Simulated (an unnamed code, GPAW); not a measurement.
**Ballistic transport through graphene, current along armchair, 1 cells wide; one C replaced by Fe, cheap and dear**

How well does graphene, current along armchair, 1 cells wide; one C replaced by Fe conduct at low bias, and how far do basis and functional move the answer?

Method: unnamed-code plane waves; Landauer transmission by layers, zero bias; PAW set soft_1, in the first sound run; inputs show where later runs differ, in GPAW 26.7.0 and the unnamed code.

## 1. The starting structure

The cell holds 32 atoms: 31 C and 1 Fe. Its edges and angles: a = 2.460 Å, b = 12.000 Å, c = 34.087 Å, α = 90.0°, β = 90.0°, γ = 90.0°. Regions: left lead, 12 atoms (12 C); channel, 8 atoms (7 C and 1 Fe); right lead, 12 atoms (12 C). Vacuum lies along b. The structure is stacked along c, and the current runs across the ab planes.

## 2. Plane waves, PBE

A plane-wave run comes first: its basis does not favour the atoms, so it serves as the reference for the orbital bases.

Input file input.yaml:

```yaml
crystal:
  lattice:
    - [2.46, 0.0, 0.0]
    - [0.0, 12.0, 0.0]
    - [0.0, 0.0, 34.086759893]
  atoms:
    - { symbol: C, position: [0.0, 0.5, 0.01041875] }
    - { symbol: C, position: [0.0, 0.5, 0.05208125] }
    - { symbol: C, position: [0.5, 0.5, 0.07291875] }
    - { symbol: C, position: [0.5, 0.5, 0.11458125] }
    - { symbol: C, position: [0.0, 0.5, 0.13541875] }
    - { symbol: C, position: [0.0, 0.5, 0.17708125] }
    - { symbol: C, position: [0.5, 0.5, 0.19791875] }
    - { symbol: C, position: [0.5, 0.5, 0.23958125] }
    - { symbol: C, position: [0.0, 0.5, 0.26041875] }
    - { symbol: C, position: [0.0, 0.5, 0.30208125] }
    - { symbol: C, position: [0.5, 0.5, 0.32291875] }
    - { symbol: C, position: [0.5, 0.5, 0.36458125] }
    - { symbol: C, position: [0.0, 0.5, 0.38541875] }
    - { symbol: Fe, position: [0.0, 0.5, 0.42708125], spin: 3.0 }
    - { symbol: C, position: [0.5, 0.5, 0.44791875] }
    - { symbol: C, position: [0.5, 0.5, 0.48958125] }
    - { symbol: C, position: [0.0, 0.5, 0.51041875] }
    - { symbol: C, position: [0.0, 0.5, 0.55208125] }
    - { symbol: C, position: [0.5, 0.5, 0.57291875] }
    - { symbol: C, position: [0.5, 0.5, 0.61458125] }
    - { symbol: C, position: [0.0, 0.5, 0.63541875] }
    - { symbol: C, position: [0.0, 0.5, 0.67708125] }
    - { symbol: C, position: [0.5, 0.5, 0.69791875] }
    - { symbol: C, position: [0.5, 0.5, 0.73958125] }
    - { symbol: C, position: [0.0, 0.5, 0.76041875] }
    - { symbol: C, position: [0.0, 0.5, 0.80208125] }
    - { symbol: C, position: [0.5, 0.5, 0.82291875] }
    - { symbol: C, position: [0.5, 0.5, 0.86458125] }
    - { symbol: C, position: [0.0, 0.5, 0.88541875] }
    - { symbol: C, position: [0.0, 0.5, 0.92708125] }
    - { symbol: C, position: [0.5, 0.5, 0.94791875] }
    - { symbol: C, position: [0.5, 0.5, 0.98958125] }
magnetization:
  spin_polarized: true
kpoints:
  mp_grid: { grid: [17, 1, 2] }
hamiltonian:
  xc: pbe
  pseudopotentials: { kind: paw, paw: { folder: soft_1 } }
scf:
  occupations: { method: fermi_dirac, width: 0.1 }
output:
  transmission: { leads: [[0, 4]], e_range: [-1.5, 1.5], de: 0.075, kmesh: [45, 1] }
  write_potential: true
  write_density: true
  volumetric_format: npy
  elf: true
```

Command:

```console
$ dft run input.yaml --threads 4 --pin off --max-ram 12288MiB --backend cpu --events-out ev --progress --plain --runs-dir out
```

Numbers of over 12 decimals in the logs are rounded to 6 here.

What it wrote:

```text
Engine: dft, aarch64-unknown-linux-gnu
Pseudopotentials: kind: paw
Pseudopotential: C, paw, valence charge 4, recommended cutoff 420 eV (normal), soft_1/C.paw
Pseudopotential: Fe, paw, valence charge 16, recommended cutoff 420 eV (normal), soft_1/Fe.paw
Functional definition: PBE
  parameter kappa = 0.804
  parameter beta = 0.066725
  exchange = pbe_x(kappa = kappa, mu = beta*pi^2/3)
  correlation = pbe_c(beta = beta)
Crystal: 32 atoms, lattice volume = 1006.241 Å³
Basis set: ecut = 420 eV, 19557 PW (Γ)
Bands: 104, of which v1, the nominal top of the filled ones, is band 70 counted from 1 (69 counted from 0)
Symmetry: 4 space group operations
Space group: Pmm2 (ITA 25), of the structure as read, at distance tolerance 1.0e-4 Å
Magnetic group: BNS 25.57 (UNI 155), of the structure as read, at distance tolerance 1.0e-4 Å
k-points: 18 of 34
Non-local potential: C, projectors of the file, l = 0: 2, l = 1: 2, l = 2: 1
Non-local potential: Fe, projectors of the file, l = 0: 3, l = 1: 2, l = 2: 3, l = 3: 1
PAW form: soft (Blöchl's): semilocal exchange-correlation on the pseudo side does not see the compensation charge
PAW one-centre angular grid: C, 110 points (default); XC on 64 Gauss nodes
PAW one-centre angular grid: Fe, 590 points (default); XC on 64 Gauss nodes
Initial density: superposition of atomic densities (neutral atoms: chi_scale 0, normalization atom)
Starting moments: Σ|m| = 3 μB on 1 of 32 sites
Initial wavefunctions: pseudopotential atomic-orbital guess
Functional: x = pbe(κ = 0.804, μ = 0.219515), c = pbe(β = 0.066725)
SCF iter   1: F=—  HF=-12265.236353 eV  |F-HF|=—  |Δ(HF+E_count)|=         —  Δρ=5.22e-2 (↑5.22e-2 ↓3.93e-2)  dr2=6.20e1  dr2_m=4.30e0  M=1.138 μB ∫|m|=1.338 μB  β_m=0.30  ethr=3.10e-3  ⟨swp⟩=8.8  Hψ=20413  notcnv=0  defer=471
Mixer restart at iter 1: flushing history
preconditioner: auto → LDOS  [metal: Δε(μ)=0.067 eV  Ē_g=15.791 eV  σ=0.100 eV  W_gap=0.17  n_scr=126 (ndim 8)  ℏωp=13.4 eV  f_vac=0.649  D(μ)=3.07/eV (n_scr^D=18)]
spin=Collinear: LDOS preconditioning applied to the charge; magnetization (m = ρ↑ − ρ↓) channel mixes plain (no charge-response kernel on spin).
SCF iter   2: F=—  HF=-12250.264866 eV  |F-HF|=—  |Δ(HF+E_count)|=    1.50e1  Δρ=3.43e-2 (↑3.43e-2 ↓2.53e-2)  dr2=2.14e1  dr2_m=3.12e0  M=0.804 μB ∫|m|=1.017 μB  β_m=0.54  ethr=3.10e-3  ⟨swp⟩=3.7  Hψ=7720  notcnv=0  defer=719
SCF iter   3: F=—  HF=-12246.585726 eV  |F-HF|=—  |Δ(HF+E_count)|=    3.68e0  Δρ=1.28e-2 (↑1.28e-2 ↓8.08e-3)  dr2=8.83e-1  dr2_m=9.18e-1  M=0.076 μB ∫|m|=0.275 μB  β_m=0.75  ethr=3.10e-3  ⟨swp⟩=7.0  Hψ=9416  notcnv=0  defer=751
SCF iter   4: F=—  HF=-12247.175310 eV  |F-HF|=—  |Δ(HF+E_count)|=   5.90e-1  Δρ=7.24e-3 (↑5.48e-3 ↓7.24e-3)  dr2=1.46e0  dr2_m=9.02e-3  M=0.006 μB ∫|m|=0.068 μB  β_m=0.65  ethr=6.31e-4  ⟨swp⟩=4.8  Hψ=7820  notcnv=0  defer=771
SCF iter   5: F=—  HF=-12246.888998 eV  |F-HF|=—  |Δ(HF+E_count)|=   2.86e-1  Δρ=1.59e-3 (↑8.11e-4 ↓1.59e-3)  dr2=4.80e-2  dr2_m=4.79e-3  M=-0.007 μB ∫|m|=0.023 μB  β_m=0.60  ethr=6.31e-4  ⟨swp⟩=4.9  Hψ=7672  notcnv=0  defer=763
SCF iter   6: F=—  HF=-12246.884231 eV  |F-HF|=—  |Δ(HF+E_count)|=   4.77e-3  Δρ=3.12e-4 (↑2.74e-4 ↓3.12e-4)  dr2=1.46e-3  dr2_m=2.89e-4  M=-0.002 μB ∫|m|=0.022 μB  β_m=0.67  ethr=3.43e-5  ⟨swp⟩=2.6  Hψ=7113  notcnv=0  defer=760
SCF iter   7: F=—  HF=-12246.885038 eV  |F-HF|=—  |Δ(HF+E_count)|=   8.07e-4  Δρ=1.75e-4 (↑1.41e-4 ↓1.75e-4)  dr2=9.89e-4  dr2_m=1.18e-4  M=-0.000 μB ∫|m|=0.013 μB  β_m=0.59  ethr=1.04e-6  ⟨swp⟩=2.1  Hψ=6324  notcnv=0  defer=762
SCF iter   8: F=—  HF=-12246.884956 eV  |F-HF|=—  |Δ(HF+E_count)|=   8.14e-5  Δρ=7.50e-5 (↑6.62e-5 ↓7.50e-5)  dr2=3.19e-5  dr2_m=4.14e-5  M=-0.000 μB ∫|m|=0.008 μB  β_m=0.65  ethr=7.07e-7  ⟨swp⟩=2.5  Hψ=5508  notcnv=0  defer=763
SCF iter   9: F=—  HF=-12246.884980 eV  |F-HF|=—  |Δ(HF+E_count)|=   2.41e-5  Δρ=2.63e-5 (↑2.63e-5 ↓1.73e-5)  dr2=1.87e-5  dr2_m=2.42e-6  M=-0.000 μB ∫|m|=0.004 μB  β_m=0.64  ethr=2.28e-8  ⟨swp⟩=2.6  Hψ=6494  notcnv=0  defer=761
SCF iter  10: F=—  HF=-12246.884982 eV  |F-HF|=—  |Δ(HF+E_count)|=   1.43e-6  Δρ=1.48e-5 (↑1.48e-5 ↓8.50e-6)  dr2=5.69e-6  dr2_m=6.56e-7  M=-0.000 μB ∫|m|=0.002 μB  β_m=0.62  ethr=1.34e-8  ⟨swp⟩=2.4  Hψ=5814  notcnv=0  defer=761
SCF iter  11: F=—  HF=-12246.884983 eV  |F-HF|=—  |Δ(HF+E_count)|=   1.05e-6  Δρ=5.49e-6 (↑5.49e-6 ↓3.19e-6)  dr2=4.70e-7  dr2_m=1.12e-7  M=-0.000 μB ∫|m|=0.001 μB  β_m=0.62  ethr=4.06e-9  ⟨swp⟩=2.1  Hψ=5201  notcnv=0  defer=761
SCF iter  12: F=—  HF=-12246.884983 eV  |F-HF|=—  |Δ(HF+E_count)|=   3.13e-7  Δρ=2.15e-6 (↑1.91e-6 ↓2.15e-6)  dr2=1.01e-7  dr2_m=2.51e-8  M=-0.000 μB ∫|m|=0.001 μB  β_m=0.59  ethr=3.36e-10  ⟨swp⟩=2.1  Hψ=5958  notcnv=0  defer=761
SCF iter  13: F=—  HF=-12246.884983 eV  |F-HF|=—  |Δ(HF+E_count)|=   9.64e-8  Δρ=1.04e-6 (↑1.04e-6 ↓9.72e-7)  dr2=9.24e-9  dr2_m=7.84e-9  M=-0.000 μB ∫|m|=0.001 μB  β_m=0.65  ethr=7.19e-11  ⟨swp⟩=2.1  Hψ=6006  notcnv=0  defer=761
SCF iter  14: F=—  HF=-12246.884983 eV  |F-HF|=—  |Δ(HF+E_count)|=   2.27e-8  Δρ=6.66e-7 (↑6.66e-7 ↓5.74e-7)  dr2=3.62e-9  dr2_m=3.04e-9  M=-0.000 μB ∫|m|=0.000 μB  β_m=0.72  ethr=6.60e-12  ⟨swp⟩=2.0  Hψ=6250  notcnv=0  defer=761
SCF iter  15: F=—  HF=-12246.884983 eV  |F-HF|=—  |Δ(HF+E_count)|=   7.08e-9  Δρ=3.04e-7 (↑3.04e-7 ↓2.79e-7)  dr2=1.76e-9  dr2_m=5.02e-10  M=-0.000 μB ∫|m|=0.000 μB  β_m=0.73  ethr=2.59e-12  ⟨swp⟩=3.0  Hψ=6757  notcnv=0  defer=761
SCF iter  16: F=-12246.884983 eV  HF=-12246.884983 eV  |F-HF|=9.71e-10  |Δ(HF+E_count)|=   1.12e-9  Δρ=1.87e-7 (↑1.87e-7 ↓1.67e-7)  dr2=1.20e-9  dr2_m=9.58e-11  M=-0.000 μB ∫|m|=0.000 μB  ethr=1.25e-12  ⟨swp⟩=32.8  Hψ=36085  notcnv=0
SCF 1 converged in 16 iterations: F = -12246.884983 eV  dr2 = 1.20e-9
  greatest PAW one-centre occupation: 1.004 electrons in one spin orbital (limit 2), on the Fe atom at site 13 (counted from 0), in its partial waves of l = 1
WARN: the starting moments were not kept: the SCF closed with an absolute magnetisation of 5.9e-5 μB, where they sum to 3 μB in size (1 site). That is at most 0.1 of that sum. Measured as dr2_m measures the in/out step, that magnetisation stands 1.3e-10 eV from none, at or under the dr2_threshold of 1.0e-7 eV: it is no larger than a step whose dr2_m would equal this threshold. The system may hold no moment; this SCF  [...]
transmission: 206 of 2024 steps passed
transmission: 406 of 2024 steps passed
[...]
transmission: 2024 of 2024 steps passed
WARN: The output density's exchange-correlation potential varies sharply where the density is thin. Do not read a vacuum level from v_tot or v_xc, or from such a field of the output density. On a cell that repeats whose density bears no net charge and no dipole along the vacuum's axis use v_es (v_loc + v_h of the components); under efield.dipole_correction with no amplitude use v_es + v_field, which holds any externa [...]
SCF converged after 16 iterations
Magnetization: -0.0000 μB (70.0000 up, 70.0000 down)
Absolute magnetization: 0.0001 μB (∫|ρ↑−ρ↓|, with the PAW one-centre terms)
Spin contamination: 0.0000 ħ² per cell (⟨S²⟩ above its minimum at these occupations)
Per-site moments (μB) at R_I (Å): [(9.518472676391302e-7, 0.585808), (-1.1145152462602542e-6, 0.585808), (1.2118412610885739e-6, 0.585808), (-1.3498755246114785e-6, 0.585808), (1.4308091829463382e-6, 0.585808), (-1.5459540828877854e-6, 0.585808), (1.589114556364679e-6, 0.585808), (-1.6411460384411839e-6, 0.585808), (1.5997892120921281e-6, 0.585808), (-1.6133283732289725e-6, 0.585808), (1.4362721802373905e-6, 0.585808 [...]
Free energy (F): -12246.884983 eV
Harris-Foulkes:  -12246.884983 eV  (|F-HF|=9.71e-10)
Internal energy: -12246.842622 eV  (E = F + TS)
E sigma→0 (E₀):  -12246.863802 eV
Entropy (-TS):   -0.042362 eV (-1.324 meV/atom)
Fermi energy:    -1.033713 eV
--- Per-component energies (eV) ---
  E_band       = -1806.603851
  E_kinetic    = 3117.998474
  E_local      = -40627.868199  (includes V_loc(G=0)·N_el)
  E_nonlocal   = 1045.434937
  E_hartree    = 18603.138646
  E_xc         = -1573.037221
  E_vxc        = -1943.344527  (∫ρ·V_xc dr)
  E_paw        = -4505.618117  (= ΣΔE_a)
  E_vpaw       = -605.098396  (= ΣTr[D̂ρ^β])
  E_aug_tail   = -0.000548  (compensation charges beyond the density's cutoff)
  E_ewald      = 11693.109405
  E_smearing   = -0.042362  (= −TS)
  E_closure    = -0.000000  (closes the sum)
  Σ components = -12246.884983   (vs F -12246.884983, Δ=0.00e0)
--- Band table (eV; the first three rows and the last of 36) ---
  k-point 0 ↑: bands = [... 66 lower, -3.6198, -3.4181, -2.2334, -1.8740, -0.9704, 0.8956, 1.5230, 2.0023, ... 30 higher]
  k-point 1 ↑: bands = [... 66 lower, -3.7876, -3.3533, -2.2334, -1.8740, -0.9736, 0.9510, 1.3657, 2.2428, ... 30 higher]
  k-point 2 ↑: bands = [... 66 lower, -3.5779, -3.3617, -2.2113, -1.9842, -0.7702, 0.8769, 1.5129, 1.9775, ... 30 higher]
  k-point 17 ↓: bands = [... 66 lower, -3.1703, -3.1296, -1.7897, -1.6332, -0.7743, 0.1877, 0.7097, 0.7429, ... 30 higher]
--- Transmission ---
  basis      : 261 plane waves across, 44 finite elements along
  points     : 23, standing for a mesh of 45 x 1
  energies   : 41 from -1.500000 to 1.500000 eV about the Fermi level, 0.075000 eV apart; the leads are filled to 0.000000 eV, and channels, transmission and decay are at -0.000000 eV
  crystal 0  : C4, at the sites [0, 4], period 4.2608 Å, over 33.02 Å; its Hamiltonian steps by up to 30.2 meV: too much for a lead, lay more layers or, if its atoms are ordered, name the step of that order
    offset         : up to 0.0000 Å between an atom of the period and one for which it stands
    channels       : 4.444444e-2 up, 4.444444e-2 down
    conductance    : none, the energies end too early or step too widely for 300 K: set another output.transmission.e_range or a lower de, or, where they end at an eighth of basis.ecutwfc, a higher one
    slowest decay  : 0.0484 /Å at (0.3111, 0.0000)
  junction   : crystal 0 to crystal 0, -1.42 to 28.41 Å
    transmission   : 6.255055e-3 up, 6.255316e-3 down
    conductance    : none, the energies end too early or step too widely for 300 K: set another output.transmission.e_range or a lower de, or, where they end at an eighth of basis.ecutwfc, a higher one
```

Elapsed: 18 min, on 4 threads of Arm Neoverse V1, shared host; peak memory 5 GiB; 69 min of CPU time.

The column dr2 measures how far the density is from self-consistency, as an energy; F and HF (Harris–Foulkes) agree once it is small.

This step gave:

```yaml
free_energy: -12246.8850 eV
smearing_term_ts: 0.04236 eV
symmetry_operations: 4
lead_level: 0 eV from the Fermi level
transmission_at_the_fermi_level_spin_up: 0.006255
transmission_at_the_fermi_level_spin_down: 0.006255
lead_channels_spin_up: 0.04444
lead_channels_spin_down: 0.04444
step_of_the_potential_along_the_lead: 30.2 meV
offset_of_the_lead: 0 Å
slowest_decay_of_the_lead: 0.0484 Å⁻¹
```

Each spin. The transmission, zone mean by energy, zero at the Fermi level:

```csv
energy (eV),"T, spin up","T, spin down"
-1.50,0.0216,0.0216
-1.43,0.0221,0.0221
-1.35,0.0229,0.0229
-1.27,0.0231,0.0231
-1.20,0.0234,0.0234
-1.12,0.0239,0.0239
-1.05,0.0233,0.0233
-0.90,0.0238,0.0238
-0.82,0.0228,0.0228
-0.75,0.0207,0.0207
-0.68,0.0217,0.0217
-0.60,0.0217,0.0217
-0.53,0.0159,0.0159
-0.45,0.0155,0.0155
-0.38,0.0163,0.0163
-0.30,0.0165,0.0165
-0.23,0.00555,0.00554
-0.15,0.00580,0.00580
-0.07,0.00606,0.00606
0.00,0.00626,0.00626
0.07,0.00762,0.00762
0.15,0.00719,0.00719
0.23,0.00747,0.00747
0.30,0.00782,0.00782
0.38,0.0103,0.0103
0.45,0.0201,0.0201
0.53,0.0242,0.0242
0.60,0.0271,0.0271
0.68,0.0412,0.0412
0.75,0.0519,0.0519
0.82,0.0581,0.0581
0.90,0.0953,0.0953
1.05,0.109,0.109
1.12,0.144,0.144
1.20,0.150,0.150
1.27,0.163,0.163
1.35,0.174,0.174
1.43,0.186,0.186
1.50,0.199,0.199
```

Each spin. Table of open channels, zone mean by energy, zero at the Fermi level:

```csv
energy (eV),"channels, spin up","channels, spin down"
-1.50,0.489,0.489
-1.43,0.444,0.444
-1.27,0.4,0.4
-1.20,0.356,0.356
-1.05,0.356,0.356
-0.97,0.311,0.311
-0.90,0.267,0.267
-0.75,0.222,0.222
-0.68,0.222,0.222
-0.60,0.178,0.178
-0.45,0.133,0.133
-0.38,0.133,0.133
-0.23,0.0444,0.0444
-0.15,0.0444,0.0444
-0.07,0.0444,0.0444
0.00,0.0444,0.0444
0.07,0.0444,0.0444
0.15,0.0444,0.0444
0.23,0.0444,0.0444
0.38,0.0889,0.0889
0.45,0.133,0.133
0.60,0.133,0.133
0.68,0.178,0.178
0.75,0.222,0.222
0.90,0.267,0.267
0.97,0.267,0.267
1.05,0.267,0.267
1.20,0.356,0.356
1.27,0.4,0.4
1.43,0.444,0.444
1.50,0.533,0.533
```

At -0.0000 eV from the Fermi level; k in fractions of b1, b2; points that symmetry leaves. k resolved, by row, the first 40 of 46 rows:

```csv
spin,k1,k2,weight,t_junction_0,channels_crystal_0
up,0,0,0.02222,0,0
up,0.02222,0,0.04444,0,0
up,0.04444,0,0.04444,0,0
up,0.06667,0,0.04444,0,0
up,0.08889,0,0.04444,0,0
up,0.1111,0,0.04444,0,0
up,0.1333,0,0.04444,0,0
up,0.1556,0,0.04444,0,0
up,0.1778,0,0.04444,0,0
up,0.2,0,0.04444,0,0
up,0.2222,0,0.04444,0,0
up,0.2444,0,0.04444,0,0
up,0.2667,0,0.04444,0,0
up,0.2889,0,0.04444,0,0
up,0.3111,0,0.04444,0,0
up,0.3333,0,0.04444,0.1407,1
up,0.3556,0,0.04444,0,0
up,0.3778,0,0.04444,0,0
up,0.4,0,0.04444,0,0
up,0.4222,0,0.04444,0,0
up,0.4444,0,0.04444,0,0
up,0.4667,0,0.04444,0,0
up,0.4889,0,0.04444,0,0
dn,0,0,0.02222,0,0
dn,0.02222,0,0.04444,0,0
dn,0.04444,0,0.04444,0,0
dn,0.06667,0,0.04444,0,0
dn,0.08889,0,0.04444,0,0
dn,0.1111,0,0.04444,0,0
dn,0.1333,0,0.04444,0,0
dn,0.1556,0,0.04444,0,0
dn,0.1778,0,0.04444,0,0
dn,0.2,0,0.04444,0,0
dn,0.2222,0,0.04444,0,0
dn,0.2444,0,0.04444,0,0
dn,0.2667,0,0.04444,0,0
dn,0.2889,0,0.04444,0,0
dn,0.3111,0,0.04444,0,0
dn,0.3333,0,0.04444,0.1407,1
dn,0.3556,0,0.04444,0,0
```

Crystal 0, spin up, k parallel (0, 0); distinct values, listed up to 1.5 1/Å. The Im kz of the slowest decaying states by energy, zero at the Fermi level:

```csv
energy (eV),decay 1 (Å⁻¹),decay 2 (Å⁻¹),decay 3 (Å⁻¹),decay 4 (Å⁻¹)
-1.50,0.184,0.339,0.427,1.13
-1.35,0.195,0.353,0.441,1.11
-1.27,0.199,0.360,0.448,1.10
-1.12,0.207,0.373,0.461,1.08
-1.05,0.210,0.379,0.467,1.07
-0.90,0.215,0.391,0.478,1.05
-0.75,0.219,0.402,0.488,1.03
-0.68,0.220,0.408,0.492,1.02
-0.53,0.222,0.418,0.501,1.01
-0.45,0.222,0.423,0.505,0.995
-0.30,0.222,0.432,0.512,0.975
-0.15,0.221,0.441,0.519,0.954
-0.07,0.220,0.445,0.522,0.943
0.00,0.219,0.449,0.525,0.932
0.07,0.217,0.453,0.528,0.922
0.15,0.215,0.457,0.531,0.911
0.30,0.210,0.465,0.535,0.888
0.45,0.204,0.472,0.540,0.865
0.53,0.200,0.475,0.542,0.854
0.68,0.192,0.482,0.545,0.830
0.75,0.187,0.485,0.547,0.818
0.90,0.176,0.491,0.549,0.793
1.05,0.163,0.496,0.551,0.767
1.12,0.155,0.499,0.552,0.754
1.27,0.138,0.504,0.554,0.726
1.35,0.128,0.507,0.555,0.712
1.50,0.103,0.511,0.556,0.684
```

Crystal 0, spin dn, k parallel (0, 0); distinct values, listed up to 1.5 1/Å. Im kz of the slowest decaying states against energy, zero at the Fermi level:

```csv
energy (eV),decay 1 (Å⁻¹),decay 2 (Å⁻¹),decay 3 (Å⁻¹),decay 4 (Å⁻¹)
-1.50,0.184,0.339,0.427,1.13
-1.27,0.199,0.360,0.448,1.10
-1.05,0.210,0.379,0.467,1.07
-0.82,0.217,0.397,0.483,1.04
-0.68,0.220,0.408,0.492,1.02
-0.45,0.222,0.423,0.505,0.995
-0.23,0.222,0.437,0.516,0.964
0.00,0.219,0.449,0.525,0.932
0.23,0.213,0.461,0.533,0.900
0.45,0.204,0.472,0.540,0.865
0.68,0.192,0.482,0.545,0.830
0.82,0.182,0.488,0.548,0.805
1.05,0.163,0.496,0.551,0.767
1.27,0.138,0.504,0.554,0.726
1.50,0.103,0.511,0.556,0.684
```

(Part 1 of 4 ends here.)

[Logs are printed without paths, hosts, clocks, repeated set-up lines and the standing remarks that a program may print on its own settings, such as how far it seeks lower states.]

[Hosts, paths, dates, database ids (printed as entryN), source tags and the programs' standing remarks are cut or masked in the printed files.]
